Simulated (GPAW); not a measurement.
## Work function of 2H-NbSTe monolayer at several levels

How far do functional and basis move the work function of 2H-NbSTe monolayer?

Method: GPAW, PAW setups; layer in a repeated cell with vacuum, relaxation of atoms and in-plane cell, in the first sound run; inputs show where later runs differ, in GPAW 26.7.0.

Report form: the programs' logs are mostly left out.

## Step 1: The structure

The cell holds 3 atoms: 1 Te, 1 Nb and 1 S. Its edges and angles: a = 3.620 Å, b = 3.620 Å, c = 19.429 Å, α = 90.0°, β = 90.0°, γ = 120.0°. Vacuum lies along c.

Coordinates:

```
Te Nb S
1.0
     3.62043    0.00000    0.00000
    -1.81022    3.13539    0.00000
     0.00000    0.00000   19.42900
Te Nb S
1 1 1
Cartesian
  0.0000 2.0903 8.0000
  0.0000 0.0000 9.9754
  0.0000 2.0903 11.4290
```

## Step 2: Relaxation

The atoms are relaxed first, since the surface dipole, and with it the work function, follows the positions of the outer layers.

Contents of run.py:

```python
import json
import numpy as np
from ase import Atoms
from ase.filters import FrechetCellFilter
from ase.optimize import BFGS
from gpaw import GPAW, PW

slab = Atoms(
    ['Te', 'Nb', 'S'],
    positions=[
        [-0.00000, 2.09026, 8.00000],
        [0.00000, 0.00000, 9.97540],
        [-0.00000, 2.09026, 11.42899]],
    cell=[[3.62043, 0.0, 0.0], [-1.81022, 3.13539, 0.0], [0.0, 0.0, 19.429]],
    pbc=[True, True, True])

slab.calc = GPAW(mode=PW(600), xc='PBE', kpts={'size': (9, 9, 1), 'gamma': True},
                 occupations={'name': 'fermi-dirac', 'width': 0.05}, nbands='160%',
                 convergence={'density': 1e-05}, maxiter=200,
                 symmetry={'tolerance': 1e-3}, txt='slab.txt')
result = {}
# The in-plane cell is free; stress needs a cell that repeats along all three vectors
path = []
opt = BFGS(FrechetCellFilter(slab, mask=[1, 1, 0, 0, 0, 1]), maxstep=0.2)
opt.attach(lambda: path.append((slab.get_potential_energy(), slab.positions.tolist(), slab.get_forces().tolist())))
result['relaxed'] = bool(opt.run(fmax=0.02, steps=45))
result['path'] = path
result['cell'] = slab.cell.tolist()
print('in-plane lattice', slab.cell.cellpar().round(4)[[0, 1, 5]])
energy = slab.get_potential_energy()
fermi = slab.calc.get_fermi_level()
v = slab.calc.get_electrostatic_potential().mean((0, 1)) - fermi
n = slab.calc.get_pseudo_density().mean((0, 1))
L = slab.cell[2, 2]
z = np.arange(len(v)) * L / len(v)
low, high = slab.positions[:, 2].min(), slab.positions[:, 2].max()
below, above = np.interp([low - 5.8, high + 5.8], z, v)
slopes = [np.interp(x, z, np.gradient(v, z)) for x in (low - 5.8, high + 5.8)]
eps = np.array([[slab.calc.get_eigenvalues(k, s) for k in range(len(slab.calc.get_ibz_k_points()))]
                for s in range(slab.calc.get_number_of_spins())]) - fermi
top, bottom = eps[eps < 0].max(), eps[eps > 0].min()
dipole = slab.get_dipole_moment()[2]
print(f'energy {energy:.4f} eV, Fermi level {fermi:.4f} eV, dipole {dipole:.5f} e A')
print(f'potential 5.8 A off the faces, from the Fermi level: lower {below:.4f} eV, upper {above:.4f} eV')
print(f'slope of the potential there: lower {slopes[0]:.5f}, upper {slopes[1]:.5f} eV/A')
print(f'nearest levels on the mesh: {top:.4f} and {bottom:.4f} eV')
print('magnetic moment', round(slab.get_magnetic_moment(), 3))
result.update(energy=energy, fermi=fermi, dipole=dipole, below=below, above=above, slopes=slopes, edges=[top, bottom],
              z=z.tolist(), v=v.tolist(), n=n.tolist(), positions=slab.positions.tolist(),
              forces=slab.get_forces(apply_constraint=False).tolist(), moments=slab.get_magnetic_moments().tolist())
json.dump(result, open('result.json', 'w'))
```

Command:

```sh
$ OMP_NUM_THREADS=1 OPENBLAS_NUM_THREADS=1 python run.py
```

Elapsed: 4.2 min, on 1 thread of Arm Neoverse V1, shared host; peak memory 0.38 GiB.

This step gave:

| Quantity | Value |
| --- | --- |
| dipole along the normal | -0.05115 e·Å |
| levels nearest the Fermi level on the mesh | -0.02843, 0.02680 eV from the Fermi level |

Electrostatic potential energy of an electron (without an applied field's), less the Fermi level, planar mean against z:

```csv
z (Å),"electrostatic potential energy of an electron (without an applied field's), less the Fermi level, planar mean (eV)"
0.0,5.24
0.5,5.22
1.0,5.19
1.5,5.17
2.0,5.15
2.5,5.13
3.0,5.11
3.5,5.08
4.0,5.06
4.5,5.04
5.0,5.01
5.5,4.94
6.0,4.76
6.5,4.05
7.0,1.28
7.5,-8.09
8.0,-20.5
8.5,-10.5
9.0,-3.12
9.5,-9.36
10.0,-17.8
10.5,-9.57
11.0,-8.89
11.5,-13.5
12.0,-0.409
12.5,4.29
13.0,5.27
13.5,5.45
14.0,5.47
14.5,5.45
15.0,5.43
15.5,5.41
16.0,5.39
16.5,5.37
17.0,5.35
17.5,5.32
18.0,5.30
18.5,5.28
19.0,5.26
```

Pseudo valence density, planar mean against z:

```csv
z (Å),"pseudo valence density, planar mean (e/Å³)"
4,3.3e-5
5,5.7e-4
6,0.00999
7,0.143
8,0.110
9,0.314
10,1.10
11,0.452
12,0.252
13,0.0145
14,6.0e-4
15,2.5e-5
```

The relaxation lowered the energy of the cell by 0.111 eV (energies extrapolated to zero smearing; the optimiser's log prints free energies). The largest force left on a free atom is 0.014 eV/Å.

## Step 3: The slab's potential

With the geometry fixed, the planar mean of the potential gives the vacuum level on each side.

This step: GPAW, PAW setups; slab in vacuum (GPAW 26.7.0).

The cell differs from the one that the last finished run ended in (c 19.429 → 19.356 Å).

Edit run.py of step 2 so:

```diff
@@ -3,4 +3,2 @@
 from ase import Atoms
-from ase.filters import FrechetCellFilter
-from ase.optimize import BFGS
 from gpaw import GPAW, PW
@@ -10,21 +8,14 @@
     positions=[
-        [-0.00000, 2.09026, 8.00000],
-        [0.00000, 0.00000, 9.97540],
-        [-0.00000, 2.09026, 11.42899]],
-    cell=[[3.62043, 0.0, 0.0], [-1.81022, 3.13539, 0.0], [0.0, 0.0, 19.429]],
-    pbc=[True, True, True])
+        [-0.00000, 2.03491, 8.00000],
+        [-0.00000, 0.00000, 9.95452],
+        [-0.00000, 2.03491, 11.35634]],
+    cell=[[3.52455, -0.0, 0.0], [-1.76228, 3.05236, 0.0], [0.0, 0.0, 19.3563]],
+    pbc=[True, True, False])
 
-slab.calc = GPAW(mode=PW(600), xc='PBE', kpts={'size': (9, 9, 1), 'gamma': True},
+slab.calc = GPAW(mode=PW(400), xc='PBE', kpts={'size': (9, 9, 1), 'gamma': True},
                  occupations={'name': 'fermi-dirac', 'width': 0.05}, nbands='160%',
                  convergence={'density': 1e-05}, maxiter=200,
+                 poissonsolver={'dipolelayer': 'xy'},
                  symmetry={'tolerance': 1e-3}, txt='slab.txt')
 result = {}
-# The in-plane cell is free; stress needs a cell that repeats along all three vectors
-path = []
-opt = BFGS(FrechetCellFilter(slab, mask=[1, 1, 0, 0, 0, 1]), maxstep=0.2)
-opt.attach(lambda: path.append((slab.get_potential_energy(), slab.positions.tolist(), slab.get_forces().tolist())))
-result['relaxed'] = bool(opt.run(fmax=0.02, steps=45))
-result['path'] = path
-result['cell'] = slab.cell.tolist()
-print('in-plane lattice', slab.cell.cellpar().round(4)[[0, 1, 5]])
 energy = slab.get_potential_energy()
```

Run time: 24 s. Hardware: 1 thread; peak memory 0.19 GiB.

This step gave:

```yaml
dipole_along_the_normal: -0.03653 e·Å
levels_nearest_the_fermi_level_on_the_mesh: -0.02794, 0.02690 eV from the Fermi level
upper_work_function: 5.552 eV
lower_work_function: 4.943 eV
```

The electrostatic potential energy of an electron (without an applied field's), less the Fermi level, planar mean by z:

z (Å), electrostatic potential energy of an electron (without an applied field's), less the Fermi level, planar mean (eV) and a bar from the least value:
```
      0.0        5.2 ##############################
      0.5        4.9 #############################
      1.0        4.9 #############################
      1.5        4.9 #############################
      2.0        4.9 #############################
      2.5        4.9 #############################
      3.0        4.9 #############################
      3.5        4.9 #############################
      4.0        4.9 #############################
      4.5        4.9 #############################
      5.0        4.9 #############################
      5.5        4.9 #############################
      6.0        4.7 #############################
      6.5        3.9 ############################
      7.0        1.0 #########################
      7.5       -9.0 #############
      8.0      -20.5 
      8.5       -9.7 ############
      9.0       -3.2 ####################
      9.5      -10.1 ############
     10.0      -17.8 ###
     10.5       -9.1 #############
     11.0       -9.5 #############
     11.5      -12.8 #########
     12.0        0.1 ########################
     12.5        4.4 #############################
     13.0        5.3 ##############################
     13.5        5.5 ##############################
     14.0        5.5 ##############################
     14.5        5.6 ##############################
     15.0        5.6 ##############################
     15.5        5.6 ##############################
     16.0        5.6 ##############################
     16.5        5.6 ##############################
     17.0        5.6 ##############################
     17.5        5.6 ##############################
     18.0        5.6 ##############################
     18.5        5.6 ##############################
     19.0        5.5 ##############################
```

Pseudo valence density, planar mean against z:

z (Å), pseudo valence density, planar mean (e/Å³) and a bar from the least value:
```
     0.00       0.00 
     0.43       0.00 
     1.08       0.00 
     1.51       0.00 
     2.15       0.00 
     2.58       0.00 
     3.01       0.00 
     3.66       0.00 
     4.09       0.00 
     4.73       0.00 
     5.16       0.00 
     5.59       0.00 
     6.24       0.02 #
     6.67       0.07 ##
     7.31       0.27 #######
     7.74       0.21 ######
     8.17       0.18 #####
     8.82       0.33 #########
     9.25       0.36 ##########
     9.89       1.11 ##############################
    10.32       0.75 ####################
    10.97       0.46 ############
    11.40       0.34 #########
    11.83       0.31 ########
    12.47       0.07 ##
    12.90       0.02 
    13.55       0.00 
    13.98       0.00 
    14.41       0.00 
    15.05       0.00 
    15.48       0.00 
    16.13       0.00 
    16.56       0.00 
    16.99       0.00 
    17.64       0.00 
    18.07       0.00 
    18.71       0.00 
    19.14       0.00
```

The potential is flat to 3.8e-5 eV/Å where it is read, so the vacuum is wide enough.

## Step 4: Self-consistent run: xc = "RPBE"

The same geometry under RPBE, to see how far the functional moves the levels against the vacuum.

Edit run.py of step 3 so:

```diff
@@ -14,3 +14,3 @@
 
-slab.calc = GPAW(mode=PW(400), xc='PBE', kpts={'size': (9, 9, 1), 'gamma': True},
+slab.calc = GPAW(mode=PW(400), xc='RPBE', kpts={'size': (9, 9, 1), 'gamma': True},
                  occupations={'name': 'fermi-dirac', 'width': 0.05}, nbands='160%',
```

Wall time 24 s (1 thread); peak memory 0.19 GiB.

Numbers from this step:

* dipole along the normal: -0.03813 e·Å
* levels nearest the Fermi level on the mesh: -0.02941, 0.02614 eV from the Fermi level
* upper work function: 5.464 eV
* lower work function: 4.827 eV

The electrostatic potential energy of an electron (without an applied field's), less the Fermi level, planar mean by z:

```csv
z (Å),"electrostatic potential energy of an electron (without an applied field's), less the Fermi level, planar mean (eV)"
0,5.15
1,4.83
2,4.83
3,4.83
4,4.83
5,4.81
6,4.58
7,0.843
8,-20.6
9,-3.26
10,-17.9
11,-9.57
12,0.0167
13,5.23
14,5.45
15,5.46
16,5.46
17,5.46
18,5.46
19,5.43
```

The pseudo valence density, planar mean by z:

z (Å), pseudo valence density, planar mean (e/Å³) and a bar:
```
        4       0.00 
        5       0.00 
        6       0.01 
        7       0.15 ####
        8       0.12 ###
        9       0.31 #########
       10       1.08 ##############################
       11       0.45 ############
       12       0.24 #######
       13       0.01 
       14       0.00 
       15       0.00
```

Force by atom:

```csv
atom,x (eV/Å),y (eV/Å),z (eV/Å),size
Te1,0.000,0.000,-0.188,0.188
Nb2,0.000,0.000,-0.025,0.025
S3,0.000,0.000,0.213,0.213
```

The upper face's work function is 5.464 eV, against 5.552 eV in the first plane-wave PBE run at this geometry.

## Step 5: Self-consistent run: xc = "vdW-DF2"

The same geometry under vdW-DF2, to see how far the functional moves the levels against the vacuum (the van der Waals functionals take revPBE setups).

Edit run.py of step 4 so:

```diff
@@ -14,3 +14,3 @@
 
-slab.calc = GPAW(mode=PW(400), xc='RPBE', kpts={'size': (9, 9, 1), 'gamma': True},
+slab.calc = GPAW(mode=PW(400), xc='vdW-DF2', kpts={'size': (9, 9, 1), 'gamma': True},
                  occupations={'name': 'fermi-dirac', 'width': 0.05}, nbands='160%',
```

It took 34 s on 1 thread; peak memory 0.34 GiB.

This step gave:

| Quantity | Value |
| --- | --- |
| dipole along the normal | -0.03797 e·Å |
| levels nearest the Fermi level on the mesh | -0.02793, 0.03431 eV from the Fermi level |
| upper work function | 5.873 eV |
| lower work function | 5.240 eV |

Electrostatic potential energy of an electron (without an applied field's), less the Fermi level, planar mean against z:

```csv
z (Å),"electrostatic potential energy of an electron (without an applied field's), less the Fermi level, planar mean (eV)"
0,5.56
1,5.24
2,5.24
3,5.24
4,5.24
5,5.22
6,4.94
7,0.985
8,-20.6
9,-3.44
10,-18.1
11,-9.53
12,0.212
13,5.61
14,5.86
15,5.87
16,5.87
17,5.87
18,5.87
19,5.84
```

The upper face's work function is 5.873 eV, against 5.552 eV in the first plane-wave PBE run at this geometry.

## Step 6: Self-consistent run: xc = "revPBE"

The same geometry under revPBE, to see how far the functional moves the levels against the vacuum.

Edit run.py of step 5 so:

```diff
@@ -14,3 +14,3 @@
 
-slab.calc = GPAW(mode=PW(400), xc='vdW-DF2', kpts={'size': (9, 9, 1), 'gamma': True},
+slab.calc = GPAW(mode=PW(400), xc='revPBE', kpts={'size': (9, 9, 1), 'gamma': True},
                  occupations={'name': 'fermi-dirac', 'width': 0.05}, nbands='160%',
```

Run time: 24 s. Hardware: 1 thread; peak memory 0.19 GiB.

This step gave:

* dipole along the normal: -0.03760 e·Å
* levels nearest the Fermi level on the mesh: -0.02926, 0.02646 eV from the Fermi level
* upper work function: 5.463 eV
* lower work function: 4.835 eV

Table of electrostatic potential energy of an electron (without an applied field's), less the Fermi level, planar mean by z:

```csv
z (Å),"electrostatic potential energy of an electron (without an applied field's), less the Fermi level, planar mean (eV)"
0.0,5.15
0.5,4.83
1.0,4.83
1.5,4.83
2.0,4.83
2.5,4.83
3.0,4.83
3.5,4.83
4.0,4.83
4.5,4.83
5.0,4.82
5.5,4.78
6.0,4.60
6.5,3.84
7.0,0.871
7.5,-9.10
8.0,-20.5
8.5,-9.78
9.0,-3.23
9.5,-10.2
10.0,-17.9
10.5,-9.14
11.0,-9.55
11.5,-12.9
12.0,0.0346
12.5,4.34
13.0,5.24
13.5,5.42
14.0,5.45
14.5,5.46
15.0,5.46
15.5,5.46
16.0,5.46
16.5,5.46
17.0,5.46
17.5,5.46
18.0,5.46
18.5,5.46
19.0,5.43
```

The upper face's work function is 5.463 eV, against 5.552 eV in the first plane-wave PBE run at this geometry.

## Step 7: OptPBE vdW: xc = "optPBE-vdW"

The same geometry under optPBE-vdW, to see how far the functional moves the levels against the vacuum (the van der Waals functionals take revPBE setups).

Edit run.py of step 6 so:

```diff
@@ -14,3 +14,3 @@
 
-slab.calc = GPAW(mode=PW(400), xc='revPBE', kpts={'size': (9, 9, 1), 'gamma': True},
+slab.calc = GPAW(mode=PW(400), xc='optPBE-vdW', kpts={'size': (9, 9, 1), 'gamma': True},
                  occupations={'name': 'fermi-dirac', 'width': 0.05}, nbands='160%',
```

Wall time 33 s (1 thread); peak memory 0.34 GiB.

This step gave:

```
dipole along the normal                    : -0.03693 e·Å
levels nearest the Fermi level on the mesh : -0.02700, 0.02876 eV from the Fermi level
upper work function                        : 5.758 eV
lower work function                        : 5.142 eV
```

Table of electrostatic potential energy of an electron (without an applied field's), less the Fermi level, planar mean by z:

```csv
z (Å),"electrostatic potential energy of an electron (without an applied field's), less the Fermi level, planar mean (eV)"
0,5.45
1,5.14
2,5.14
3,5.14
4,5.14
5,5.12
6,4.86
7,1.02
8,-20.5
9,-3.20
10,-17.8
11,-9.46
12,0.180
13,5.50
14,5.75
15,5.76
16,5.76
17,5.76
18,5.76
19,5.72
```

The upper face's work function is 5.758 eV, against 5.552 eV in the first plane-wave PBE run at this geometry.

## Step 8: Self-consistent run: xc = "LDA"

The same geometry under LDA, to see how far the functional moves the levels against the vacuum.

Edit run.py of step 7 so:

```diff
@@ -14,3 +14,3 @@
 
-slab.calc = GPAW(mode=PW(400), xc='optPBE-vdW', kpts={'size': (9, 9, 1), 'gamma': True},
+slab.calc = GPAW(mode=PW(400), xc='LDA', kpts={'size': (9, 9, 1), 'gamma': True},
                  occupations={'name': 'fermi-dirac', 'width': 0.05}, nbands='160%',
```

Wall time 21 s (1 thread); peak memory 0.18 GiB.

Numbers from this step:

```
dipole along the normal                    : -0.03287 e·Å
levels nearest the Fermi level on the mesh : -0.02558, 0.03005 eV from the Fermi level
upper work function                        : 5.781 eV
lower work function                        : 5.233 eV
```

Table of electrostatic potential energy of an electron (without an applied field's), less the Fermi level, planar mean by z:

```csv
z (Å),"electrostatic potential energy of an electron (without an applied field's), less the Fermi level, planar mean (eV)"
0.0,5.51
0.5,5.23
1.0,5.23
1.5,5.23
2.0,5.23
2.5,5.23
3.0,5.23
3.5,5.23
4.0,5.23
4.5,5.23
5.0,5.22
5.5,5.18
6.0,5.00
6.5,4.24
7.0,1.26
7.5,-8.67
8.0,-20.1
8.5,-9.37
9.0,-2.85
9.5,-9.81
10.0,-17.5
10.5,-8.81
11.0,-9.22
11.5,-12.6
12.0,0.299
12.5,4.63
13.0,5.56
13.5,5.74
14.0,5.77
14.5,5.78
15.0,5.78
15.5,5.78
16.0,5.78
16.5,5.78
17.0,5.78
17.5,5.78
18.0,5.78
18.5,5.78
19.0,5.75
```

The upper face's work function is 5.781 eV, against 5.552 eV in the first plane-wave PBE run at this geometry.

## Step 9: Real-space grid: mode = "fd"

A real-space grid is a second complete basis, so it checks the plane-wave result.

Edit run.py of step 8 so:

```diff
@@ -3,3 +3,3 @@
 from ase import Atoms
-from gpaw import GPAW, PW
+from gpaw import GPAW
 
@@ -14,3 +14,3 @@
 
-slab.calc = GPAW(mode=PW(400), xc='LDA', kpts={'size': (9, 9, 1), 'gamma': True},
+slab.calc = GPAW(mode='fd', h=0.18, xc='PBE', kpts={'size': (9, 9, 1), 'gamma': True},
                  occupations={'name': 'fermi-dirac', 'width': 0.05}, nbands='160%',
```

Wall time 52 s (1 thread); peak memory 0.35 GiB.

Numbers from this step:

```
dipole along the normal                    : -0.03609 e·Å
levels nearest the Fermi level on the mesh : -0.02778, 0.02700 eV from the Fermi level
upper work function                        : 5.552 eV
lower work function                        : 4.946 eV
```

Electrostatic potential energy of an electron (without an applied field's), less the Fermi level, planar mean against z:

z (Å), electrostatic potential energy of an electron (without an applied field's), less the Fermi level, planar mean (eV) and a bar from the least value:
```
        0        5.2 ##############################
        1        4.9 #############################
        2        4.9 #############################
        3        4.9 #############################
        4        4.9 #############################
        5        4.9 #############################
        6        4.7 #############################
        7        1.0 #########################
        8      -20.5 
        9       -3.1 ####################
       10      -17.7 ###
       11       -9.5 #############
       12        0.1 ########################
       13        5.3 ##############################
       14        5.5 ##############################
       15        5.6 ##############################
       16        5.6 ##############################
       17        5.6 ##############################
       18        5.6 ##############################
       19        5.6 ##############################
```

The upper face's work function is 5.552 eV, against 5.552 eV in the first plane-wave PBE run at this geometry.

(Continued in part 2 of 2.)

[Logs are printed without paths, hosts, clocks, repeated set-up lines and the standing remarks that a program may print on its own settings, such as how far it seeks lower states.]

[Hosts, paths, dates, database ids (printed as entryN), source tags and the programs' standing remarks are cut or masked in the printed files.]
